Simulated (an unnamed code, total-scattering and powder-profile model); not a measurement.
# The PDF of BiP

Space group I4_1md (no. 109), a = 3.7470 Å, c = 14.5166 Å.

| site | atom | x | y | z |
| --- | --- | --- | --- | --- |
| 4a | Bi | 1/2 | 0 | 0.7522 |
| 4a | P | 0 | 1/2 | 0.8341 |

A made-up structure: cell and coordinates come from a PBE relaxation of a made-up starting structure.

Simulated PDF in the usual small-box form: Gaussian pair peaks weighted by bi bj/⟨b⟩² (atomic numbers for X-rays), the baseline −4πρ₀r, resolution damping and a Fourier cut at Qmax. Settings: X-ray weights (bi = Z), Uiso Bi 0.003, P 0.0049 Å², Qmax 22 Å⁻¹, Qdamp 0.06 Å⁻¹, Qbroad 0.017 Å⁻¹, δ₂ 2.5 Å², r up to 12.0 Å.

Q: Where are the maxima of G(r), and which pairs make the first ones?

| maximum (Å) | G (Å⁻²) | heaviest pairs near it |
| --- | --- | --- |
| 2.91 | 2.1 | Bi–P 2.904 Å, 4 per Bi on average |
| 3.74 | 6.1 | Bi–Bi 3.747 Å, 4 per Bi on average |
| 4.09 | 5.3 | Bi–Bi 4.084 Å, 4 per Bi on average |

Weights bi bj/⟨b⟩² an atom pair: Bi–Bi 2.87, Bi–P 0.52, P–P 0.09.

Further pairs under 3.3 Å, not among the heaviest above: Bi–P 3.077 Å, 2 per Bi.

Maxima of clear prominence from the shortest distance on, r in Å (G in Å⁻²): 2.91 (2.1), 3.74 (6.1), 4.09 (5.3), 4.43 (-1.7), 4.88 (-0.5), 5.55 (6.9), 6.07 (0.4), 6.71 (1.0), 7.09 (-1.0), 7.68 (9.0), 8.09 (-0.5), 8.44 (5.4), 9.01 (-2.7), 9.36 (6.5), 10.04 (3.6), 10.71 (5.1), 11.07 (-0.7), 11.95 (8.4).

r (Å), G (Å⁻²) and a bar from the least value:
```
     0.90      -0.50 ########
     1.10      -0.43 ########
     1.20      -0.67 ########
     1.40      -0.58 ########
     1.50      -0.85 ########
     1.70      -0.72 ########
     1.80      -1.02 #######
     2.00      -0.88 #######
     2.20      -0.97 #######
     2.30      -1.04 #######
     2.50      -1.00 #######
     2.60      -1.27 #######
     2.80       0.52 ###########
     3.00       1.39 #############
     3.10       0.31 ##########
     3.30      -1.73 #####
     3.40      -1.23 #######
     3.60      -0.42 #########
     3.70       5.20 ######################
     3.90      -0.49 ########
     4.10       5.25 ######################
     4.20       0.74 ###########
     4.40      -1.74 #####
     4.50      -2.17 ####
     4.70      -1.49 ######
     4.80      -0.91 #######
     5.00      -1.79 #####
     5.20       1.43 #############
     5.30       2.57 ###############
     5.50       6.04 ########################
     5.60       5.55 ######################
     5.80      -3.43 ##
     6.00       0.15 ##########
     6.10       0.30 ##########
     6.30      -2.20 ####
     6.40      -1.69 ######
     6.60      -1.10 #######
     6.70       0.97 ############
     6.90      -3.80 #
     7.10      -0.98 #######
     7.20      -1.93 #####
     7.40      -0.92 #######
     7.50       0.60 ###########
     7.70       8.81 ##############################
     7.90      -2.10 #####
     8.00      -1.59 ######
     8.20      -1.31 ######
     8.30       0.94 ############
     8.50       4.25 ###################
     8.60       0.24 ##########
     8.80      -4.09 
     9.00      -2.69 ###
     9.10      -3.31 ##
     9.30       4.79 #####################
     9.40       5.71 #######################
     9.60      -1.23 #######
     9.70      -0.78 ########
     9.90      -1.61 ######
    10.10       2.19 ###############
    10.20      -2.40 ####
    10.40      -1.16 #######
    10.50      -1.22 #######
    10.70       5.06 #####################
    10.90      -1.50 ######
    11.00      -1.19 #######
    11.20      -1.05 #######
    11.30      -1.41 ######
    11.50      -4.04 
    11.60      -0.58 ########
    11.80       1.96 ##############
```

Cost of the run (unnamed code, cell relaxation, PBE, BiP, 4 atoms, k-mesh 10×10×10, cutoff 420 eV): 29 s of wall time on 4 threads of Intel Xeon Platinum 8488C (Sapphire Rapids), shared host.

[Logs are printed without paths, hosts, clocks, repeated set-up lines and the standing remarks that a program may print on its own settings, such as how far it seeks lower states.]

[A formula made up here can match a known compound.]
